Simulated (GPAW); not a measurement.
**Work function of 2H-NbSSe monolayer at several levels**

Aim: the work function of both faces of 2H-NbSSe monolayer, and its spread over functionals and bases.

Calculated with GPAW 26.7.0; GPAW, PAW setups; layer in a repeated cell with vacuum, relaxation of atoms and in-plane cell, in the first sound run; inputs show where later runs differ.

## 1. The starting structure

The cell holds 3 atoms: 1 Se, 1 Nb and 1 S. Cell: a = 3.405 Å, b = 3.405 Å, c = 17.463 Å, α = 90.0°, β = 90.0°, γ = 120.0°. Vacuum lies along c.

Structure file:

```cif
data_structure
_symmetry_space_group_name_H-M 'P 1'
_symmetry_Int_Tables_number 1
_cell_length_a 3.4050
_cell_length_b 3.4050
_cell_length_c 17.4628
_cell_angle_alpha 90.000
_cell_angle_beta 90.000
_cell_angle_gamma 120.000
_cell_volume 175.34
loop_
_atom_site_label
_atom_site_type_symbol
_atom_site_fract_x
_atom_site_fract_y
_atom_site_fract_z
_atom_site_occupancy
Se1 Se 0.33333 0.66667 0.40085 1
Nb2 Nb 0.00000 0.00000 0.50650 1
S3 S 0.33333 0.66667 0.59915 1
```

## 2. Relaxation

Forces are removed first; all later runs use this geometry.

Contents of run.py:

```python
import json
import numpy as np
from ase import Atoms
from ase.filters import FrechetCellFilter
from ase.optimize import BFGS
from gpaw import GPAW, PW

slab = Atoms(
    ['Se', 'Nb', 'S'],
    positions=[
        [-0.00000, 1.96588, 7.00000],
        [0.00000, 0.00000, 8.84492],
        [-0.00000, 1.96588, 10.46277]],
    cell=[[3.405, 0.0, 0.0], [-1.7025, 2.94882, 0.0], [0.0, 0.0, 17.4628]],
    pbc=[True, True, True])

slab.calc = GPAW(mode=PW(600), xc='PBE', kpts={'size': (9, 9, 1), 'gamma': True},
                 occupations={'name': 'fermi-dirac', 'width': 0.05}, nbands='160%',
                 convergence={'density': 1e-05}, maxiter=200,
                 symmetry={'tolerance': 1e-3}, txt='slab.txt')
result = {}
# The in-plane cell is free; stress needs a cell that repeats along all three vectors
path = []
opt = BFGS(FrechetCellFilter(slab, mask=[1, 1, 0, 0, 0, 1]), maxstep=0.2)
opt.attach(lambda: path.append((slab.get_potential_energy(), slab.positions.tolist(), slab.get_forces().tolist())))
result['relaxed'] = bool(opt.run(fmax=0.02, steps=45))
result['path'] = path
result['cell'] = slab.cell.tolist()
print('in-plane lattice', slab.cell.cellpar().round(4)[[0, 1, 5]])
energy = slab.get_potential_energy()
fermi = slab.calc.get_fermi_level()
v = slab.calc.get_electrostatic_potential().mean((0, 1)) - fermi
n = slab.calc.get_pseudo_density().mean((0, 1))
L = slab.cell[2, 2]
z = np.arange(len(v)) * L / len(v)
low, high = slab.positions[:, 2].min(), slab.positions[:, 2].max()
below, above = np.interp([low - 4.8, high + 4.8], z, v)
slopes = [np.interp(x, z, np.gradient(v, z)) for x in (low - 4.8, high + 4.8)]
eps = np.array([[slab.calc.get_eigenvalues(k, s) for k in range(len(slab.calc.get_ibz_k_points()))]
                for s in range(slab.calc.get_number_of_spins())]) - fermi
top, bottom = eps[eps < 0].max(), eps[eps > 0].min()
dipole = slab.get_dipole_moment()[2]
print(f'energy {energy:.4f} eV, Fermi level {fermi:.4f} eV, dipole {dipole:.5f} e A')
print(f'potential 4.8 A off the faces, from the Fermi level: lower {below:.4f} eV, upper {above:.4f} eV')
print(f'slope of the potential there: lower {slopes[0]:.5f}, upper {slopes[1]:.5f} eV/A')
print(f'nearest levels on the mesh: {top:.4f} and {bottom:.4f} eV')
print('magnetic moment', round(slab.get_magnetic_moment(), 3))
result.update(energy=energy, fermi=fermi, dipole=dipole, below=below, above=above, slopes=slopes, edges=[top, bottom],
              z=z.tolist(), v=v.tolist(), n=n.tolist(), positions=slab.positions.tolist(),
              forces=slab.get_forces(apply_constraint=False).tolist(), moments=slab.get_magnetic_moments().tolist())
json.dump(result, open('result.json', 'w'))
```

The run is started by

```console
OMP_NUM_THREADS=1 OPENBLAS_NUM_THREADS=1 python run.py
```

Log:

```text
Step          Energy          fmax
BFGS:    0      -20.673221        1.529616
BFGS:    1      -20.738592        1.239967
BFGS:    2      -20.844078        0.393013
BFGS:    3      -20.849175        0.242530
BFGS:    4      -20.851869        0.177706
BFGS:    5      -20.857771        0.088418
BFGS:    6      -20.858165        0.032656
BFGS:    7      -20.858201        0.014109
in-plane lattice [  3.4105   3.4105 120.    ]
energy -20.8481 eV, Fermi level -1.2860 eV, dipole -0.01812 e A
potential 4.8 A off the faces, from the Fermi level: lower 5.7011 eV, upper 5.7878 eV
slope of the potential there: lower -0.01881, upper -0.01864 eV/A
nearest levels on the mesh: -0.0878 and 0.0593 eV
magnetic moment 0.0
```

Elapsed: 82 s, on 1 thread of Intel Xeon 6975P-C (Granite Rapids), shared host; peak memory 0.29 GiB.

This step gave:

```
dipole along the normal                    : -0.01812 e·Å
levels nearest the Fermi level on the mesh : -0.08779, 0.05925 eV from the Fermi level
```

Electrostatic potential energy of an electron (without an applied field's), less the Fermi level, planar mean against z:

z (Å), electrostatic potential energy of an electron (without an applied field's), less the Fermi level, planar mean (eV) and a bar from the least value:
```
        0        5.7 ##############################
        1        5.7 ##############################
        2        5.7 ##############################
        3        5.7 ##############################
        4        5.7 ##############################
        5        5.6 ##############################
        6        3.8 ############################
        7      -16.9 #
        8       -4.2 #################
        9      -17.9 
       10       -9.6 ###########
       11        0.3 #######################
       12        5.6 ##############################
       13        5.8 ##############################
       14        5.8 ##############################
       15        5.8 ##############################
       16        5.8 ##############################
       17        5.8 ##############################
```

The pseudo valence density, planar mean by z:

```
z (Å)  pseudo valence density, planar mean (e/Å³)
  3.5                                      5.0e-5
  4.0                                      2.2e-4
  4.5                                      9.8e-4
  5.0                                     0.00446
  5.5                                      0.0206
  6.0                                      0.0901
  6.5                                       0.289
  7.0                                       0.240
  7.5                                       0.425
  8.0                                       0.384
  8.5                                       0.785
  9.0                                        1.07
  9.5                                       0.505
 10.0                                       0.454
 10.5                                       0.359
 11.0                                       0.245
 11.5                                      0.0660
 12.0                                      0.0136
 12.5                                     0.00272
 13.0                                      5.5e-4
 13.5                                      1.1e-4
```

The relaxation lowered the energy of the cell by 0.188 eV (energies extrapolated to zero smearing; the optimiser's log prints free energies). The largest force left on a free atom is 0.014 eV/Å.

## 3. The slab's potential

The work function is the vacuum plateau of the electrostatic potential less the Fermi level; a dipole layer lets the two faces have plateaus of their own.

This step: GPAW, PAW setups; slab in vacuum (GPAW 26.7.0).

The cell differs from the one that the last finished run ended in (c 17.463 → 17.228 Å).

Edit run.py of step 2 so:

```diff
@@ -3,4 +3,2 @@
 from ase import Atoms
-from ase.filters import FrechetCellFilter
-from ase.optimize import BFGS
 from gpaw import GPAW, PW
@@ -10,21 +8,14 @@
     positions=[
-        [-0.00000, 1.96588, 7.00000],
-        [0.00000, 0.00000, 8.84492],
-        [-0.00000, 1.96588, 10.46277]],
-    cell=[[3.405, 0.0, 0.0], [-1.7025, 2.94882, 0.0], [0.0, 0.0, 17.4628]],
-    pbc=[True, True, True])
+        [0.00000, 1.96903, 7.00000],
+        [-0.00000, -0.00000, 8.72835],
+        [0.00000, 1.96903, 10.22757]],
+    cell=[[3.41046, -0.0, 0.0], [-1.70523, 2.95355, 0.0], [0.0, 0.0, 17.2276]],
+    pbc=[True, True, False])
 
-slab.calc = GPAW(mode=PW(600), xc='PBE', kpts={'size': (9, 9, 1), 'gamma': True},
+slab.calc = GPAW(mode=PW(400), xc='PBE', kpts={'size': (9, 9, 1), 'gamma': True},
                  occupations={'name': 'fermi-dirac', 'width': 0.05}, nbands='160%',
                  convergence={'density': 1e-05}, maxiter=200,
+                 poissonsolver={'dipolelayer': 'xy'},
                  symmetry={'tolerance': 1e-3}, txt='slab.txt')
 result = {}
-# The in-plane cell is free; stress needs a cell that repeats along all three vectors
-path = []
-opt = BFGS(FrechetCellFilter(slab, mask=[1, 1, 0, 0, 0, 1]), maxstep=0.2)
-opt.attach(lambda: path.append((slab.get_potential_energy(), slab.positions.tolist(), slab.get_forces().tolist())))
-result['relaxed'] = bool(opt.run(fmax=0.02, steps=45))
-result['path'] = path
-result['cell'] = slab.cell.tolist()
-print('in-plane lattice', slab.cell.cellpar().round(4)[[0, 1, 5]])
 energy = slab.get_potential_energy()
```

Log:

```text
energy -20.8141 eV, Fermi level -1.2267 eV, dipole -0.01259 e A
potential 4.8 A off the faces, from the Fermi level: lower 5.6333 eV, upper 5.8603 eV
slope of the potential there: lower -0.00013, upper 0.00005 eV/A
nearest levels on the mesh: -0.0880 and 0.0592 eV
magnetic moment 0.0
```

Elapsed: 7.6 s, on 1 thread; peak memory 0.18 GiB.

This step gave:

```
dipole along the normal                    : -0.01259 e·Å
levels nearest the Fermi level on the mesh : -0.08801, 0.05924 eV from the Fermi level
upper work function                        : 5.860 eV
lower work function                        : 5.633 eV
```

The electrostatic potential energy of an electron (without an applied field's), less the Fermi level, planar mean by z:

z (Å), electrostatic potential energy of an electron (without an applied field's), less the Fermi level, planar mean (eV) and a bar from the least value:
```
      0.0        5.7 ##############################
      0.5        5.6 ##############################
      1.0        5.6 ##############################
      1.5        5.6 ##############################
      2.0        5.6 ##############################
      2.5        5.6 ##############################
      3.0        5.6 ##############################
      3.5        5.6 ##############################
      4.0        5.6 ##############################
      4.5        5.6 ##############################
      5.0        5.5 ##############################
      5.5        5.1 #############################
      6.0        3.1 ###########################
      6.5       -5.0 #################
      7.0      -18.4 
      7.5       -7.1 ##############
      8.0       -5.4 ################
      8.5      -16.5 ##
      9.0      -15.6 ####
      9.5       -6.1 ###############
     10.0      -12.4 #######
     10.5       -9.5 ###########
     11.0        2.0 #########################
     11.5        5.1 #############################
     12.0        5.7 ##############################
     12.5        5.8 ##############################
     13.0        5.9 ##############################
     13.5        5.9 ##############################
     14.0        5.9 ##############################
     14.5        5.9 ##############################
     15.0        5.9 ##############################
     15.5        5.9 ##############################
     16.0        5.9 ##############################
     16.5        5.9 ##############################
     17.0        5.8 ##############################
```

The pseudo valence density, planar mean by z:

z (Å), pseudo valence density, planar mean (e/Å³) and a bar:
```
        3       0.00 
        4       0.00 
        5       0.01 
        6       0.12 ####
        7       0.24 ########
        8       0.41 ##############
        9       0.91 ##############################
       10       0.43 ##############
       11       0.19 ######
       12       0.01 
       13       0.00 
       14       0.00
```

The potential is flat to 1.3e-4 eV/Å where it is read, so the vacuum is wide enough.

## 4. Self-consistent run: xc = "RPBE"

The same geometry under RPBE, to see how far the functional moves the levels against the vacuum.

Edit run.py of step 3 so:

```diff
@@ -14,3 +14,3 @@
 
-slab.calc = GPAW(mode=PW(400), xc='PBE', kpts={'size': (9, 9, 1), 'gamma': True},
+slab.calc = GPAW(mode=PW(400), xc='RPBE', kpts={'size': (9, 9, 1), 'gamma': True},
                  occupations={'name': 'fermi-dirac', 'width': 0.05}, nbands='160%',
```

Log:

```text
energy -19.6832 eV, Fermi level -1.1309 eV, dipole -0.01356 e A
potential 4.8 A off the faces, from the Fermi level: lower 5.5271 eV, upper 5.7714 eV
slope of the potential there: lower -0.00015, upper 0.00006 eV/A
nearest levels on the mesh: -0.0869 and 0.0581 eV
magnetic moment 0.0
```

Wall time 7.7 s (1 thread); peak memory 0.18 GiB.

Numbers from this step:

| Quantity | Value |
| --- | --- |
| dipole along the normal | -0.01356 e·Å |
| levels nearest the Fermi level on the mesh | -0.08691, 0.05813 eV from the Fermi level |
| upper work function | 5.771 eV |
| lower work function | 5.527 eV |

The electrostatic potential energy of an electron (without an applied field's), less the Fermi level, planar mean by z:

z (Å), electrostatic potential energy of an electron (without an applied field's), less the Fermi level, planar mean (eV) and a bar from the least value:
```
      0.0        5.6 ##############################
      0.5        5.5 ##############################
      1.0        5.5 ##############################
      1.5        5.5 ##############################
      2.0        5.5 ##############################
      2.5        5.5 ##############################
      3.0        5.5 ##############################
      3.5        5.5 ##############################
      4.0        5.5 ##############################
      4.5        5.5 ##############################
      5.0        5.4 ##############################
      5.5        5.0 #############################
      6.0        3.0 ###########################
      6.5       -5.1 #################
      7.0      -18.5 
      7.5       -7.2 ##############
      8.0       -5.5 ################
      8.5      -16.6 ##
      9.0      -15.7 ####
      9.5       -6.2 ###############
     10.0      -12.5 #######
     10.5       -9.6 ###########
     11.0        1.9 #########################
     11.5        5.0 #############################
     12.0        5.6 ##############################
     12.5        5.7 ##############################
     13.0        5.8 ##############################
     13.5        5.8 ##############################
     14.0        5.8 ##############################
     14.5        5.8 ##############################
     15.0        5.8 ##############################
     15.5        5.8 ##############################
     16.0        5.8 ##############################
     16.5        5.8 ##############################
     17.0        5.7 ##############################
```

The pseudo valence density, planar mean by z:

```
z (Å)  pseudo valence density, planar mean (e/Å³)
    3                                      1.6e-5
    4                                      3.4e-4
    5                                     0.00643
    6                                       0.124
    7                                       0.239
    8                                       0.412
    9                                       0.914
   10                                       0.427
   11                                       0.191
   12                                     0.00936
   13                                      4.0e-4
   14                                      1.7e-5
```

Force by atom:

```
atom  x (eV/Å)  y (eV/Å)  z (eV/Å)   size
 Se1     0.000     0.000    -0.193  0.193
 Nb2     0.000     0.000    -0.007  0.007
  S3     0.000     0.000     0.200  0.200
```

The upper face's work function is 5.771 eV, against 5.860 eV in the first plane-wave PBE run at this geometry.

## 5. Self-consistent run: xc = "LDA"

The same geometry under LDA, to see how far the functional moves the levels against the vacuum.

Edit run.py of step 4 so:

```diff
@@ -14,3 +14,3 @@
 
-slab.calc = GPAW(mode=PW(400), xc='RPBE', kpts={'size': (9, 9, 1), 'gamma': True},
+slab.calc = GPAW(mode=PW(400), xc='LDA', kpts={'size': (9, 9, 1), 'gamma': True},
                  occupations={'name': 'fermi-dirac', 'width': 0.05}, nbands='160%',
```

Log:

```text
energy -23.0884 eV, Fermi level -1.4875 eV, dipole -0.00978 e A
potential 4.8 A off the faces, from the Fermi level: lower 5.9140 eV, upper 6.0905 eV
slope of the potential there: lower -0.00012, upper 0.00005 eV/A
nearest levels on the mesh: -0.0911 and 0.0641 eV
magnetic moment 0.0
```

Run time: 7.9 s. Hardware: 1 thread; peak memory 0.17 GiB.

This step gave:

```
dipole along the normal                    : -0.009783 e·Å
levels nearest the Fermi level on the mesh : -0.09106, 0.06413 eV from the Fermi level
upper work function                        : 6.091 eV
lower work function                        : 5.914 eV
```

Electrostatic potential energy of an electron (without an applied field's), less the Fermi level, planar mean against z:

```
z (Å)  electrostatic potential energy of an electron (without an applied field's), less the Fermi level, planar mean (eV)
    0                                                                                                                6.00
    1                                                                                                                5.91
    2                                                                                                                5.91
    3                                                                                                                5.91
    4                                                                                                                5.91
    5                                                                                                                5.79
    6                                                                                                                3.35
    7                                                                                                               -18.1
    8                                                                                                               -5.06
    9                                                                                                               -15.3
   10                                                                                                               -12.2
   11                                                                                                                2.18
   12                                                                                                                5.93
   13                                                                                                                6.08
   14                                                                                                                6.09
   15                                                                                                                6.09
   16                                                                                                                6.09
   17                                                                                                                6.06
```

The upper face's work function is 6.091 eV, against 5.860 eV in the first plane-wave PBE run at this geometry.

(Part 1 of 2 ends here.)

[Logs are printed without paths, hosts, clocks, repeated set-up lines and the standing remarks that a program may print on its own settings, such as how far it seeks lower states.]

[Hosts, paths, dates, database ids (printed as entryN), source tags and the programs' standing remarks are cut or masked in the printed files.]
